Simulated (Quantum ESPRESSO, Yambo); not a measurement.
# A GW chain in Yambo: GeH (chair-type functionalised monolayer), part 2 of 2

Wanted: ground state, empty states, screening and self-energy for GeH (chair-type functionalised monolayer).

Quantum ESPRESSO 7.5 and Yambo 5.3.0; PBE and many-body steps on it, plane waves. Known limits of the many-body steps: not at the basis limit; no spin-orbit coupling.

So far. Step 2 (Ground state): The gap is direct, at Γ. Step 3 (Empty states on the mesh, 6×6×1 mesh, 92 bands): On this mesh the gap is 1.009 eV.

## 5. Screening and self-energy, 6×6×1 mesh, 92 bands, screening to 88.4 eV

G0W0 replaces the xc potential by the self-energy, built once from these orbitals. Only a window of levels is corrected, while the sums run over the empty bands that the input names.

This step: G0W0 on PBE, plane waves, norm-conserving pseudopotentials.

Contents of gw1.in:

```
HF_and_locXC
gw0
dyson
ppa
em1d
rim_cut
rim_w
RandQpts= 3000000
RandGvec= 100 RL
CUTGeo= "slab z"
RandGvecW= 9 RL
EXXRLvcs= 116 Ry
VXCRLvcs= 464 Ry
Chimod= "HARTREE"
% BndsRnXp
 1 | 92 |
%
NGsBlkXp= 6.5 Ry
% LongDrXp
 1 | 1 | 0 |
%
% GbndRnge
 1 | 92 |
%
DysSolver= "n"
ExtendOut
PPAPntXp= 27.21138 eV
% QPkrange
 1 | 1 | 22 | 25 |
%
```

Run with:

```
$ OMP_NUM_THREADS=2 mpirun -n 4 yambo -F gw1.in -J gw1 -C gw1 > gw1.log
```

What it wrote:

```text
 Yambo, version 5.3.0

 [02] CORE Variables Setup
 =========================

  [... cell, symmetries and grids as in the set-up ...]

  [02.05] Energies & Occupations
  ==============================

  [X] === General ===
  [X] Electronic Temperature                        :  0.000000  0.000000 [eV K]
  [X] Bosonic    Temperature                        :  0.000000  0.000000 [eV K]
  [X] Finite Temperature mode                       : no
  [X] El. density                                   :  0.18854E+24 [cm-3]
  [X] Fermi Level                                   : -2.091056 [eV]

  [X] === Gaps and Widths ===
  [X] Conduction Band Min                           :  1.009180 [eV]
  [X] Valence Band Max                              :  0.000000 [eV]
  [X] Filled Bands                                  :  23
  [X] Empty Bands                                   :   24   92
  [X] Direct Gap                                    :  1.009180 [eV]
  [X] Direct Gap localized at k                     :  1
  [X] Indirect Gap                                  :  1.009180 [eV]
  [X] Indirect Gap between kpts                     :  1  1
  [X] Last valence band width                       :  3.002854 [eV]
  [X] 1st conduction band width                     :  3.376296 [eV]

 [03] Transferred momenta grid and indexing
 ==========================================

 IBZ Q-points                                      :   7
 BZ  Q-points                                      :   36

 K/Q-points units:
 rlu = crystal or reduced units; cc = cartesian coordinates; iku = interal k-units

 Q [1]          [rlu]:  0.000000  0.000000  0.000000
 Q [2]          [rlu]: -0.10271E-16  0.16667       0.0000
 Q [3]          [rlu]: -0.20543E-16  0.33333       0.0000
 Q [4]          [rlu]:  0.30814E-16 -0.50000       0.0000
 Q [5]          [rlu]:  0.166667  0.166667  0.000000
 Q [6]          [rlu]:  0.166667  0.333333  0.000000
 Q [7]          [rlu]:  0.333333  0.333333  0.000000

 [04] Coloumb potential Random Integration (RIM)
 ===============================================

 Performing RIM of v_slab

  [04.01] RIM initialization
  ==========================

  * Diagonal components only detected *

  8 x (sBL volume)        :  0.033479 [a.u.]
  sBZ random points       :  3000000
  Points outside the sBZ  :  24000829
  RL volume               :  0.150656 [a.u.]
  Integrated volume       :  0.150651 [a.u.]

  [04.02] RIM integrals
  =====================

  Gamma point sphere radius             :  0.036908 [a.u.]
  Points outside the sphere             :  2398884
  [Int_sBZ(q=0) 1/q^2]*(Vol_sBZ)^(-1/3) =:  7.533555
                                 should be <:  7.795600

  Summary of Coulomb integrals for non-metallic bands |Q|[au] RIM/Bare

  Q [1] 0.100000E-4 0.966386 * Q [2] 0.157185 1.019270
  Q [5] 0.272252 1.030623 * Q [3] 0.314369 1.027156
  Q [6] 0.415872 1.018697 * Q [4] 0.471554 1.014887
  Q [7] 0.544504 1.011569
  Non-periodic chartesian directions : none
  Optical renormalization            :  32.12534 [au]
  Polarizability dimension           : length

 [05] Coloumb potential CutOffslab
 =================================

 Cut directionsZ
 Slab Cutoff:Z
 Symmetry test passed : yes

 [06] Dipoles
 ============

  [06.01] Setup: observables and procedures
  =========================================

 [07] Dynamic Dielectric Matrix (PPA)
 ====================================

 [WR./gw1//ndb.pp]---------------------------------------------------------------
  Brillouin Zone Q/K grids (IBZ/BZ)                :    7   36    7   36
  RL vectors                                       :   39853 [WF]
  Coulomb cutoff potential                         : slab z
  Electronic Temperature                           :  0.000000 [K]
  Bosonic    Temperature                           :  0.000000 [K]
  PPA    diel. fun.  energies                      : Perdew, Burke & Ernzerhof(X)+Perdew, Burke & Ernzerhof(C)
  wavefunctions                                    : Perdew, Burke & Ernzerhof(X)+Perdew, Burke & Ernzerhof(C)
  Global Gauge                                     : length
  X matrix size                                    :   379
  X band range                                     :    1   92
  X e/h energy range                               : -1.000000 -1.000000 [eV]
  X Time ordering                                  : R
  X Hxc Kernel                                     : HARTREE
  X Drude frequency                                :  0.000000  0.000000
  X poles                                          :  100.0000 [o/o]
  RL vectors in the sum                            :   39853
  [r,Vnl] included                                 : yes
  Field direction                                  :  0.707107E-5  0.707107E-5   0.00000
  BZ energy Double Grid                            : no
  BZ energy DbGd points                            : 0
  BZ Q point size factor                           : -1.000000
  X Optical Averaged directions                    : none

 [08] Local Exchange-Correlation + Non-Local Fock
 ================================================

 [VXC] Plane waves :  277967
 [EXS] Plane waves :   34749

 QP @ state[ 1 ] K range:  1  1
 QP @ state[ 1 ] b range:  22  25

 [xc] Functional : Perdew, Burke & Ernzerhof(X)+Perdew, Burke & Ernzerhof(C)
 [xc] LIBXC used to calculate xc functional
  PP Number of Atomic Species                      :  2
  NLCC RL compoments                               :  277967
  PP Number of Atomic Species                      :  2
  NLCC RL compoments                               :  277967

 [xc] E_xc :  -46.89983 [Ha]
      E_xc :  -93.79967 [Ry]

  Local XC kind (lXC) : Perdew, Burke & Ernzerhof(X)+Perdew, Burke & Ernzerhof(C)
  Non-Local XC kind (nlXC) : Hartree-Fock

  Corrections @ K [1] :  [eV]
 <22|nlXC|22> = -14.34808 -0.12942E-16 <22|lXC|22> = -13.05263 -0.37763E-15
 <23|nlXC|23> = -14.34812 -0.37563E-18 <23|lXC|23> = -13.05265 -0.18882E-15
 <24|nlXC|24> = -9.604012  0.94429E-18 <24|lXC|24> = -12.89363  0.37763E-15
 <25|nlXC|25> = -2.990922 -0.30396E-18 <25|lXC|25> = -5.998383  0.94408E-16

 [09] Dyson equation: Newton solver
 ==================================

  [09.01] RIM-W interpolation
  ===========================

  [WARNING] RIM-W works only for 2D semiconductors with slab cutoff
  Found compatible q grid: 2D
  q_min[ 1 ]:  0.16667      0.60464E-11   0.0000     [rlu]
   0.166667  0.083333  0.000000 [iku]
  q_min[ 2 ]:  0.39962E-11  0.16667       0.0000     [rlu]
  -0.73130E-12  0.16667       0.0000     [iku]
  G-vectors :   9
  G-vectors loaded:   63
  Number of interpolated frequencies:  2

  Evaluating coefficients q = 0
  Evaluating coefficients q = 0

  [09.02] RIM-W integrals
  =======================

  8 x (sBL volume)        :  0.033479 [a.u.]
  sBZ random points       :  3000000
  Points outside the sBZ  :  24000829
  RL volume               :  0.150656 [a.u.]
  Integrated volume       :  0.150651 [a.u.]

  [09.03] RIM integrals
  =====================

  Comparison between head Wc = W - v averages: < Wc > [au] RIM-W/RIM

   < -Wc [Q = 1] > 0.347690E-1 0.767457E-4 * < -Wc [Q = 2] > 0.003591 0.003417
   < -Wc [Q = 3] > 0.598839E-3 0.582594E-3 * < -Wc [Q = 4] > 0.194841E-3 0.191925E-3
   < -Wc [Q = 5] > 0.897819E-3 0.870865E-3 * < -Wc [Q = 6] > 0.283227E-3 0.279293E-3
   < -Wc [Q = 7] > 0.133574E-3 0.132600E-3

  Comparison between head Wc = W - v averages: < Wc > [au] RIM-W/RIM

   < -Wc [G = 1,G`=0] > 0.347690E-1 0.767457E-4 * < -Wc [G = 2,G`=0] >-0.001725 0.000000
   < -Wc [G = 3,G`=0] >-0.001725 0.000000 * < -Wc [G = 4,G`=0] > 0.118064E-3  0.00000
   < -Wc [G = 5,G`=0] > 0.118051E-3  0.00000 * < -Wc [G = 6,G`=0] >-0.301881E-4  0.00000
   < -Wc [G = 7,G`=0] >-0.301746E-4  0.00000 * < -Wc [G = 8,G`=0] > 0.261163E-6  0.00000
   < -Wc [G = 9,G`=0] > 0.259950E-6  0.00000

 [10] G0W0 (W PPA)
 =================

 [  GW  ] Bands range     :    1   92
 [GW/PPA] G damping       :  0.100000 [eV]

 QP @ state[ 1 ] K range:  1  1
 QP @ state[ 1 ] b range:  22  25

  Sc/G bands                                       :    1   92
  Sc/G damping                                     :  0.100000 ev
  Sc bands terminator                              : no
  Sx RL components                                 :   34749

  QP @ state[ 1 ] K range                          :  1  1
  QP @ state[ 1 ] b range                          :  22  25
  GF energies kind                                 : Perdew, Burke & Ernzerhof(X)+Perdew, Burke & Ernzerhof(C)
  GF WF`s kind                                     : Perdew, Burke & Ernzerhof(X)+Perdew, Burke & Ernzerhof(C)
  Xs energies kind                                 : Perdew, Burke & Ernzerhof(X)+Perdew, Burke & Ernzerhof(C)
  Xs WF`s kind                                     : Perdew, Burke & Ernzerhof(X)+Perdew, Burke & Ernzerhof(C)

 [14] Game Over & Game summary
```

This step gave:

- G0W0 gap on the points computed: 2.126 eV
- starting gap on the mesh: 1.009 eV
- k of the valence top: 0, 0, 0
- k of the conduction bottom: 0, 0, 0
- least direct G0W0 gap on the computed points: 2.126 eV
- Z at the valence top: 0.7168
- Z at the conduction bottom: 0.7167

The gap on the mesh goes from 1.01 eV to 2.13 eV, a correction of +1.12 eV.

Limits: finite bands, cutoff and mesh; no spin-orbit coupling. v1 is the top filled band, c1 the lowest empty one. Levels before and after the correction, in eV, zero at the valence-band top of each column:

```tsv
	conduction bottom	valence top
Kohn-Sham	1.01	0.00
G0W0	2.13	0.00
```

```tsv
	level	energy (eV)
Kohn-Sham	Γ v2-v1	0.000
Kohn-Sham	Γ c1	1.009
Kohn-Sham	Γ c2	3.865
G0W0	Γ v2-v1	0.000
G0W0	Γ c1	2.126
G0W0	Γ c2	4.684
```

## 6. Where the time went

Times are wall times on the hardware named with each run, good to a factor of about two.

```tsv
step	time	memory (GiB)
ground state	43 s	2.2
empty states on the mesh	31 s	1.8
```

## 7. Summary of results

| Property | Result |
| --- | --- |
| PBE gap | 1.01 eV, direct |
| G0W0 gap on the mesh | 2.13 eV |
| GW settings | 6×6×1 mesh, 92 bands, screening to 88.4 eV, Godby-Needs plasmon pole |
| known limits | not at the basis limit; no spin-orbit coupling |

**Reading.** G0W0 moves the gap on the mesh from 1.01 eV to 2.13 eV (+1.12 eV), with Z of 0.72 and 0.72 at the edges. Only 1 of the mesh's irreducible points was corrected, so a valley elsewhere could overtake. The dearest step here is «screening and self-energy». Bands and cutoff are finite, so the gap is not at the basis limit. The miss can reach some tenths of an eV and take either sign; the mesh is an error of its own. In the G0W0 run levels were corrected at 1 k point alone, so a gap called «on the mesh» is the least over those, and an edge elsewhere would be missed. The many-body steps are scalar-relativistic: spin-orbit coupling is not in them.

[Paths, hosts, dates, memory and timing lines, banners, echoed tables and standing remarks are left out of the program output.]

[Logs are printed without paths, hosts, clocks, repeated set-up lines and the standing remarks that a program may print on its own settings, such as how far it seeks lower states.]

[Runs of the session that timed out or met a known fault of the program may be left out.]

[Hosts, paths, dates, database ids (printed as entryN), source tags and the programs' standing remarks are cut or masked in the printed files.]
